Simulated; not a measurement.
# linear Ir chain: period, moment and channels by functional, part 3 of 4

Wanted: the relaxed geometry and the open channels of the linear Ir chain, by several methods.

DFT PBE, plane waves, PAW; relaxation of a chain's period (the session's first sound run).

So far, absolute moment (μB): step 2 (relaxation of atoms and period, level PBE, cutoff 420 eV) 0.645; step 3 (channels of the lead, other starting moments, k-mesh 1×1×36, PBE) 0.666; step 4 (PBEsol) 0.632; step 6 (RPBE) 0.664. Also conductance of the lead as this run defines it (G₀): step 3 5.00; step 5 (PBEsol, another cell, other starting moments) 5.00.

### 7. The wire at its relaxed period, level RPBE, k-mesh 1×1×35

This step: DFT RPBE, plane waves, PAW; channels and complex bands of a perfect chain.

The channels are counted again under RPBE, at the period that it gave.

File input.yaml:

```yaml
crystal:
  lattice:
    - [7.5, 0.0, 0.0]
    - [0.0, 7.5, 0.0]
    - [0.0, 0.0, 2.2958134713]
  atoms:
    - { symbol: Ir, position: [0.5, 0.5, 0.0], spin: 0.47 }
magnetization:
  spin_polarized: true
kpoints:
  mp_grid: { grid: [1, 1, 35] }
  band_path: { path: ["Γ", Z], npoints: 60 }
scf:
  occupations: { method: fermi_dirac, width: 0.05 }
hamiltonian:
  xc: rpbe
output:
  transmission:
    e_range: [-2, 2]
    de: 0.035
    kmesh: [1, 1]
    reduced_basis: true
    leads: [[0, 0]]
  dos: { projected: true, e_range: [-6, 4] }
```

Started as:

```sh
> dft run input.yaml --threads 4 --pin off --max-ram 8192MiB --backend cpu --events-out ev --progress --plain --runs-dir out
```

Numbers of over 12 decimals in the logs are rounded to 6 here.

The log of the run:

```text
[...]
Crystal: 1 atoms, lattice volume = 129.140 Å³
Basis set: ecut = 420 eV, 2527 PW (Γ)
Bands: 13, of which v1, the nominal top of the filled ones, is band 9 counted from 1 (8 counted from 0)
Symmetry: 16 space group operations
[...]
k-points: 18 of 35
[...]
Starting moments: Σ|m| = 0.47 μB on 1 of 1 site
[...]
--- Transmission ---
  basis      : 497 plane waves across, 3 finite elements along
  points     : 1, standing for a mesh of 1 x 1
[...]
crystal 0  : Ir1, at the sites [0, 0], period 2.2958 Å: whole cells are its period
[...]
filled         : 4.9 meV under the level at which it is neutral
    channels       : 4.000000e0 up, 6.000000e0 down
[...]
[key lines of the parts left out:]
SCF converged after 10 iterations
Magnetization: 0.6785 μB (8.8392 up, 8.1608 down)
Free energy (F): -11945.301311 eV
Fermi energy:    -2.257793 eV
```

It took 20 s on 4 threads of Intel Xeon 6975P-C (Granite Rapids), shared host; peak memory 0.5 GiB; 38 s of CPU time.

At the computed energy nearest the Fermi level there are 4 spin-up and 6 spin-down channels, and the thermal average gives 5.00 G₀.

### 8. Relaxation of atoms and period

This step: DFT LDA, plane waves, PAW; relaxation of a chain's period.

The relaxation is repeated under another functional. LDA has no gradient terms and tends to overbind, so it marks the short end of the likely bond lengths.

input.yaml, the sections that differ from step 7:

```yaml
crystal:
  lattice:
    - [7.5, 0.0, 0.0]
    - [0.0, 7.5, 0.0]
    - [0.0, 0.0, 2.6226]
  atoms:
    - { symbol: Ir, position: [0.5, 0.5, 0.0], spin: 1.0 }
kpoints:
  mp_grid: { grid: [1, 1, 31] }
hamiltonian:
  xc: lda
relax:
  cell: { fix: [a, b, alpha, beta, gamma] }
  max_steps: 60
# magnetization, scf: as in step 7
# output: removed
```

The log of the run:

```text
[...]
Crystal: 1 atoms, lattice volume = 147.521 Å³
Basis set: ecut = 420 eV, 2913 PW (Γ)
Bands: 13, of which v1, the nominal top of the filled ones, is band 9 counted from 1 (8 counted from 0)
Symmetry: 16 space group operations
[...]
k-points: 16 of 31
[...]
Starting moments: Σ|m| = 1 μB on 1 of 1 site
[...]
-0.116913       0.000000       0.000000
        0.000000      -0.116913       0.000000
        0.000000       0.000000      -0.014054
  P = ⅓ Tr σ = -0.0826 GPa (-0.826 kbar)
--- Relaxed structure (5 steps of the walk, 5 accepted, 1 SCFs on fresh bases) ---
[...]
cell:  # Å, volume = 126.1969 Å³
    - [7.5, 0.0, 0.0]
    - [0.0, 7.5, 0.0]
    - [0.0, 0.0, 2.243501]
  atoms:
    - { symbol: Ir, position: [0.5, 0.5, 0.0] }
[key lines of the parts left out:]
SCF converged after 8 iterations
Magnetization: 0.5826 μB (8.7913 up, 8.2087 down)
Free energy (F): -11658.792471 eV
Fermi energy:    -2.576311 eV
```

Wall time 6.9 s (4 threads); peak memory 0.41 GiB.

The steps of the relaxation:

```
step  energy less that of the first step (eV)  largest force component (eV/Å)  pressure (GPa)  volume (Å³)
   1                                   0.0000                          0.0000           -3.61       147.52
   2                                  -0.4753                          0.0000           -3.45       140.33
   3                                  -0.8683                          0.0000           -2.37       133.14
   4                                  -1.0338                          0.0000            0.03       125.95
   5                                  -1.0340                          0.0000           -0.08       126.20
  6*                                  -1.0330                          0.0000           -0.08       126.20
```

Relaxation steps marked * repeat the geometry before them on a plane-wave basis chosen anew for their cell, so energy and pressure can jump there.

```
cell as run  before  after   change
      c (Å)   2.623  2.244  -14.5 %
```

Final coordinates:

```xyz
1
Lattice="7.5000 0.0000 0.0000 0.0000 7.5000 0.0000 0.0000 0.0000 2.2435" Properties=species:S:1:pos:R:3
Ir    3.7500    3.7500    0.0000
```

The cell's length comes to 2.244 Å, -1.7 % against the first run, with an absolute moment of 0.58 μB a cell. That is -14 % against the start, more than a small adjustment.

The cell shrank by 14.5 % in its periodic edges.

### 9. The perfect wire, level LDA, k-mesh 1×1×36

This step: DFT LDA, plane waves, PAW; channels and complex bands of a perfect chain.

The channels are counted again under LDA, at the period that it gave.

input.yaml, the sections that differ from step 8:

```yaml
crystal:
  lattice:
    - [7.5, 0.0, 0.0]
    - [0.0, 7.5, 0.0]
    - [0.0, 0.0, 2.2435008312]
  atoms:
    - { symbol: Ir, position: [0.5, 0.5, 0.0], spin: 0.4 }
kpoints:
  mp_grid: { grid: [1, 1, 36] }
  band_path: { path: ["Γ", Z], npoints: 60 }
output:
  transmission:
    e_range: [-2, 2]
    de: 0.035
    kmesh: [1, 1]
    reduced_basis: true
    leads: [[0, 0]]
  dos: { projected: true, e_range: [-6, 4] }
# magnetization, scf, hamiltonian: as in step 8
# relax: removed
```

The log of the run:

```text
[...]
Crystal: 1 atoms, lattice volume = 126.197 Å³
Basis set: ecut = 420 eV, 2463 PW (Γ)
Bands: 13, of which v1, the nominal top of the filled ones, is band 9 counted from 1 (8 counted from 0)
Symmetry: 16 space group operations
[...]
k-points: 19 of 36
[...]
Starting moments: Σ|m| = 0.4 μB on 1 of 1 site
[...]
--- Transmission ---
  basis      : 497 plane waves across, 3 finite elements along
  points     : 1, standing for a mesh of 1 x 1
[...]
crystal 0  : Ir1, at the sites [0, 0], period 2.2435 Å: whole cells are its period
[...]
filled         : 1.7 meV over the level at which it is neutral
    channels       : 4.000000e0 up, 6.000000e0 down
[...]
[key lines of the parts left out:]
SCF converged after 12 iterations
Magnetization: 0.6095 μB (8.8048 up, 8.1952 down)
Free energy (F): -11658.794413 eV
Fermi energy:    -2.552636 eV
```

Elapsed: 18 s, on 4 threads; peak memory 0.49 GiB; 34 s of CPU time.

At the computed energy nearest the Fermi level there are 4 spin-up and 6 spin-down channels, and the thermal average gives 5.00 G₀.

### 10. Side by side

Times are for 4 threads of Intel Xeon 6975P-C (Granite Rapids), shared host. The series side by side:

| no. | level | conductance of the lead as this run defines it (G₀) | absolute moment (μB) | time | memory (GiB) |
| --- | --- | --- | --- | --- | --- |
| 1 | PBE | 5.000 | 0.6662 | 19 s | 0.5 |
| 2 | PBEsol | 5.000 | 0.6513 | 18 s | 0.49 |
| 3 | RPBE | 5.000 | 0.6817 | 20 s | 0.5 |
| 4 | LDA | 5.001 | 0.6113 | 18 s | 0.49 |

The runs together, line spin up. Open channels of the lead, spin up against energy, zero at the Fermi level:

```csv
energy (eV),PBE,PBEsol,RPBE,LDA
-2.000,4,4,4,4
-1.790,6,6,6,6
-1.615,6,6,6,6
-1.405,6,6,6,6
-1.195,6,6,6,6
-0.985,6,6,6,6
-0.810,6,6,6,6
-0.600,6,6,6,6
-0.390,6,6,6,6
-0.215,4,4,4,6
-0.005,4,4,4,4
0.205,4,4,4,4
0.415,4,4,4,4
0.590,4,4,4,4
0.800,3,3,3,4
1.010,3,3,3,3
1.185,3,3,3,3
1.395,3,3,3,3
1.605,3,3,3,3
1.815,3,3,3,3
```

### 11. Relaxing the period, cutoff 925.187 eV

This step: DFT PBE, plane waves, norm-conserving; relaxation of a chain's period.

The same functional on other atomic datasets tests how far the result hangs on the treatment of the cores. Against the first PBE run of this kind, the cutoff is 925.187 eV against 420.

input.yaml, the sections that differ from step 9:

```yaml
crystal:
  lattice:
    - [7.5, 0.0, 0.0]
    - [0.0, 7.5, 0.0]
    - [0.0, 0.0, 2.6226]
  atoms:
    - { symbol: Ir, position: [0.5, 0.5, 0.0], spin: 1.0 }
kpoints:
  mp_grid: { grid: [1, 1, 31] }
hamiltonian:
  xc: pbe
  pseudopotentials: { kind: nc }
relax:
  cell: { fix: [a, b, alpha, beta, gamma] }
  max_steps: 60
# magnetization, scf: as in step 9
# output: removed
```

The log of the run:

```text
[...]
Crystal: 1 atoms, lattice volume = 147.521 Å³
Basis set: ecut = 925.187132 eV, 9425 PW (Γ), exchange–correlation on 150×150×54 points (8 copies of the dense FFT grid, shifted against one another)
Bands: 13, of which v1, the nominal top of the filled ones, is band 9 counted from 1 (8 counted from 0)
Symmetry: 16 space group operations
[...]
-0.122365       0.000000       0.000000
        0.000000      -0.122365       0.000000
        0.000000       0.000000       0.036234
  P = ⅓ Tr σ = -0.0695 GPa (-0.695 kbar)
--- Relaxed structure (5 steps of the walk, 5 accepted, 1 SCFs on fresh bases) ---
[...]
cell:  # Å, volume = 128.4250 Å³
    - [7.5, 0.0, 0.0]
    - [0.0, 7.5, 0.0]
    - [0.0, 0.0, 2.283111]
  atoms:
    - { symbol: Ir, position: [0.5, 0.5, 0.0] }
[key lines of the parts left out:]
SCF converged after 5 iterations
Magnetization: 0.6526 μB (8.8263 up, 8.1737 down)
Free energy (F): -3588.379957 eV
Fermi energy:    -2.328372 eV
```

It took 21 s on 4 threads; peak memory 0.72 GiB; 44 s of CPU time.

The cell's length comes to 2.283 Å, +0.0 % against the first run, with an absolute moment of 0.65 μB a cell. That is -13 % against the start, more than a small adjustment.

### 12. The relaxed wire

This step: DFT PBE, plane waves, PAW; relaxation of a chain's period.

The same relaxation without spin shows what magnetism does to the bond.

input.yaml, the sections that differ from step 11:

```yaml
crystal:
  lattice:
    - [7.5, 0.0, 0.0]
    - [0.0, 7.5, 0.0]
    - [0.0, 0.0, 2.6226]
  atoms:
    - { symbol: Ir, position: [0.5, 0.5, 0.0] }
hamiltonian:
  xc: pbe
# kpoints, scf, relax: as in step 11
# magnetization: removed
```

The log of the run:

```text
[...]
Crystal: 1 atoms, lattice volume = 147.521 Å³
Basis set: ecut = 420 eV, 2913 PW (Γ), exchange–correlation on 108×108×36 points (8 copies of the dense FFT grid, shifted against one another)
Bands: 13, of which v1, the nominal top of the filled ones, is band 9 counted from 1 (8 counted from 0)
Symmetry: 16 space group operations
[...]
k-points: 16 of 31
[...]
--- Stress (GPa, compression-positive) ---
       -0.123587       0.000000       0.000000
        0.000000      -0.123587       0.000000
        0.000000       0.000000       0.018387
  P = ⅓ Tr σ = -0.0763 GPa (-0.763 kbar)
--- Relaxed structure (5 steps of the walk, 5 accepted, 1 SCFs on fresh bases) ---
[...]
cell:  # Å, volume = 128.2134 Å³
    - [7.5, 0.0, 0.0]
    - [0.0, 7.5, 0.0]
    - [0.0, 0.0, 2.279349]
  atoms:
    - { symbol: Ir, position: [0.5, 0.5, 0.0] }
[key lines of the parts left out:]
SCF converged after 6 iterations
Free energy (F): -11931.483810 eV
Fermi energy:    -2.378783 eV
```

The job ended after 3.8 s (4 threads; peak memory 0.44 GiB).

The cell's length comes to 2.279 Å, -0.2 % against the first run, with spin left out. That is -13 % against the start, more than a small adjustment.

### 13. The series together

Times are for 4 threads of Intel Xeon 6975P-C (Granite Rapids), shared host. The runs compared:

```
no.          level  cell length along the wire (Å)  absolute moment (μB)   time  memory (GiB)
  1            PBE                           2.283                0.6454  9.9 s          0.46
  2         PBEsol                           2.259                0.6318  9.6 s          0.46
  3           RPBE                           2.296                0.6636  9.8 s          0.48
  4            LDA                           2.244                0.5835  6.9 s          0.41
  5  PBE, NC files                           2.283                0.6543   21 s          0.72
  6   PBE, no spin                           2.279                     0  3.8 s          0.44
```

### 14. Two-component spinors, moment axis along the chain

This step: DFT PBE, plane waves, fully relativistic PAW; channels of a perfect chain with spin-orbit coupling.

Spin-orbit coupling mixes the spins and splits bands that cross or touch without it, so it can open or close channels. Fully relativistic datasets take the place of the scalar ones. The window is narrow, since spinor matrices are twice as large.

File input.yaml:

```yaml
crystal:
  lattice:
    - [7.5, 0.0, 0.0]
    - [0.0, 7.5, 0.0]
    - [0.0, 0.0, 2.2830004029]
  atoms:
    - { symbol: Ir, position: [0.5, 0.5, 0.0], spin: 0.46, spin_axis: [0.0, 0.0, 1.0] }
kpoints:
  mp_grid: { grid: [1, 1, 36] }
  band_path: { path: ["Γ", Z], npoints: 60 }
scf:
  occupations: { method: fermi_dirac, width: 0.05 }
hamiltonian:
  xc: pbe
  pseudopotentials: { kind: paw_fr }
output:
  transmission:
    e_range: [-0.42, 0.42]
    de: 0.035
    kmesh: [1, 1]
    reduced_basis: false
    leads: [[0, 0]]
magnetization:
  noncollinear: true
  spin_orbit: true
```

The log of the run:

```text
[...]
Crystal: 1 atoms, lattice volume = 128.419 Å³
Basis set: ecut = 420 eV, 2511 PW (Γ)
Bands: 26, of which v1, the nominal top of the filled ones, is band 17 counted from 1 (16 counted from 0)
Symmetry: 8 space group operations + 8 with time reversal
[...]
k-points: 19 of 36
Projection manifold: j_resolved (fully-relativistic pseudo-atomic orbitals)
[...]
Starting moments: Σ|m| = 0.46 μB on 1 of 1 site
[...]
SCF iter  17: F=-11963.456300 eV  HF=-11963.456300 eV  |F-HF|=1.09e-11  |Δ(HF+E_count)|=  6.91e-11  Δρ=4.38e-8  dr2=5.52e-13  dr2_m=6.02e-13  ethr=1.00e-12  |M|=2.42e-6 ∫|m|=2.47e-6 μB  |m|>n=0.0e0 m-floor=0.0e0 τ_xc=1.1e-13 mc-row=0.0e0  ⟨swp⟩=2.0  Hψ=797  notcnv=0
WARN: the starting moments were not kept: the SCF closed with an absolute magnetisation of 2.4e-6 μB, where they sum to 0.46 μB in size (1 site). That is at most 0.1 of that sum. Measured as dr2_m measures the in/out step, that magnetisation stands 1.0e-12 eV from none, at or under the dr2_threshold of 1.0e-7 eV: it is no larger than a step whose dr2_m would equal this threshold. The system may hold no moment; this S [...]
SCF 1 converged in 17 iterations: F = -11963.456300 eV  dr2 = 5.52e-13
[...]
transmission: 4 of 4 steps passed
SCF converged after 17 iterations
Magnetization: |M| = 0.0000 μB,  M = (-0.0000, +0.0000, +0.0000) μB
Absolute magnetization: 0.0000 μB (∫|m|, with the PAW one-centre terms)
  site 0: m = (-0.0000, +0.0000, +0.0000) μB, |m| = 0.0000 μB  (R = 0.94 Å)
Free energy (F): -11963.456300 eV
[...]
Internal energy: -11963.438092 eV  (E = F + TS)
E sigma→0 (E₀):  -11963.447196 eV
Entropy (-TS):   -0.018208 eV (-18.208 meV/atom)
Fermi energy:    -2.194237 eV
[...]
--- Band table (eV; the first three rows and the last of 19) ---
  k-point 0: bands = [... 13 lower, -4.4223, -3.5008, -3.5008, -0.4624, -0.4624, 0.1897, 0.1897, 0.3574, ... 5 higher]
  k-point 1: bands = [... 13 lower, -4.4137, -3.4901, -3.4901, -0.6803, -0.6803, -0.0125, -0.0125, 0.5462, ... 5 higher]
  k-point 2: bands = [... 13 lower, -4.3884, -3.4584, -3.4583, -1.1081, -1.1081, -0.4264, -0.4264, 0.8911, ... 5 higher]
  k-point 18: bands = [... 13 lower, -2.8552, -1.8589, -1.8589, -1.3701, -1.3701, 2.9074, 2.9074, 7.6764, ... 5 higher]
--- Transmission ---
  basis      : 497 plane waves across, 4 finite elements along
  points     : 1, standing for a mesh of 1 x 1
[...]
crystal 0  : Ir1, at the sites [0, 0], period 2.2830 Å: whole cells are its period
[...]
filled         : 19.9 meV over the level at which it is neutral
    channels       : 1.000000e1 of both spins
[...]
```

Run time: 2.8 min. Hardware: 4 threads; peak memory 5.1 GiB.

Numbers from this step:

```
energy at zero smearing                                    : -11963.4472 eV
conductance of the lead as this run defines it             : 5.000 G₀
channels at the energy nearest the Fermi level, both spins : 10
```

The open channels of the lead, both spins by energy, zero at the Fermi level:

```
energy (eV)  open channels of the lead, both spins
     -0.420                                     10
     -0.385                                     10
     -0.350                                     10
     -0.315                                     10
     -0.280                                     10
     -0.245                                     10
     -0.210                                     10
     -0.175                                     10
     -0.140                                     10
     -0.105                                     10
     -0.070                                     10
     -0.035                                     10
      0.000                                     10
      0.035                                     10
      0.070                                     10
      0.105                                     10
      0.140                                     10
      0.175                                     10
      0.210                                     10
      0.245                                     10
      0.280                                     10
      0.315                                     10
      0.350                                      8
      0.385                                      8
      0.420                                      8
```

The slowest values at each energy, most degenerate partners merged, listed up to 1.5 1/Å. Table of Im kz of the slowest decaying states by energy, zero at the Fermi level:

```
energy (eV)  decay 1 (Å⁻¹)  decay 2 (Å⁻¹)  decay 3 (Å⁻¹)  decay 4 (Å⁻¹)
     -0.420          0.326           1.17           1.19           1.21
     -0.350          0.366           1.16           1.18           1.21
     -0.315          0.384           1.16           1.18           1.20
     -0.245          0.416           1.15           1.17           1.19
     -0.175          0.446           1.14           1.16           1.19
     -0.105          0.472           1.14           1.16           1.18
     -0.070          0.484           1.13           1.15           1.17
      0.000          0.508           1.12           1.14           1.17
      0.070          0.529           1.12           1.14           1.16
      0.105          0.539           1.11           1.13           1.15
      0.175          0.558           1.10           1.12           1.15
      0.245          0.576           1.10           1.12           1.14
      0.315          0.593           1.09           1.11           1.13
      0.350         0.0761          0.601           1.08           1.10
      0.420          0.180          0.617           1.08           1.10
```

The electronic bands at the labelled points (eV, zero at the Fermi level):

```
  point  band 13  band 14  band 15  band 16  band 17  band 18  band 19  band 20
      Γ    -2.23    -2.23    -1.31    -1.31     1.73     1.73     2.38     2.38
halfway    -2.24    -2.24    -1.23    -1.23    -0.84    -0.84    -0.55    -0.55
      Z    -0.66    -0.66     0.34     0.34     0.82     0.82     5.10     5.10
```

At the computed energy nearest the Fermi level there are 10 spinor channels, and the thermal average gives 5.00 G₀. The run ends with no moment.

### 15. Two-component spinors, moment axis across the chain

The starting moment is set across the chain: where a moment survives, spin-orbit coupling makes energy and bands depend on its direction.

Edit input.yaml of step 14 so:

```diff
@@ -6,3 +6,3 @@
   atoms:
-    - { symbol: Ir, position: [0.5, 0.5, 0.0], spin: 0.46, spin_axis: [0.0, 0.0, 1.0] }
+    - { symbol: Ir, position: [0.5, 0.5, 0.0], spin: 0.46, spin_axis: [0.0, 1.0, 0.0] }
 kpoints:
```

The log of the run:

```text
[...]
Crystal: 1 atoms, lattice volume = 128.419 Å³
Basis set: ecut = 420 eV, 2511 PW (Γ)
Bands: 26, of which v1, the nominal top of the filled ones, is band 17 counted from 1 (16 counted from 0)
Symmetry: 4 space group operations + 4 with time reversal
[...]
k-points: 19 of 36
Projection manifold: j_resolved (fully-relativistic pseudo-atomic orbitals)
[...]
--- Transmission ---
  basis      : 497 plane waves across, 4 finite elements along
  points     : 1, standing for a mesh of 1 x 1
[...]
crystal 0  : Ir1, at the sites [0, 0], period 2.2830 Å: whole cells are its period
[...]
filled         : 19.9 meV over the level at which it is neutral
    channels       : 1.000000e1 of both spins
[...]
[key lines of the parts left out:]
SCF converged after 18 iterations
Magnetization: |M| = 0.0000 μB,  M = (-0.0000, -0.0000, +0.0000) μB
Free energy (F): -11963.456300 eV
Fermi energy:    -2.194237 eV
```

Elapsed: 2.1 min, on 4 threads; peak memory 5.1 GiB.

At the computed energy nearest the Fermi level there are 10 spinor channels, and the thermal average gives 5.00 G₀. The run ends with no moment.

(Continued in part 4 of 4.)

[Logs are printed without paths, hosts, clocks, repeated set-up lines and the standing remarks that a program may print on its own settings, such as how far it seeks lower states.]

[Hosts, paths, dates, database ids (printed as entryN), source tags and the programs' standing remarks are cut or masked in the printed files.]
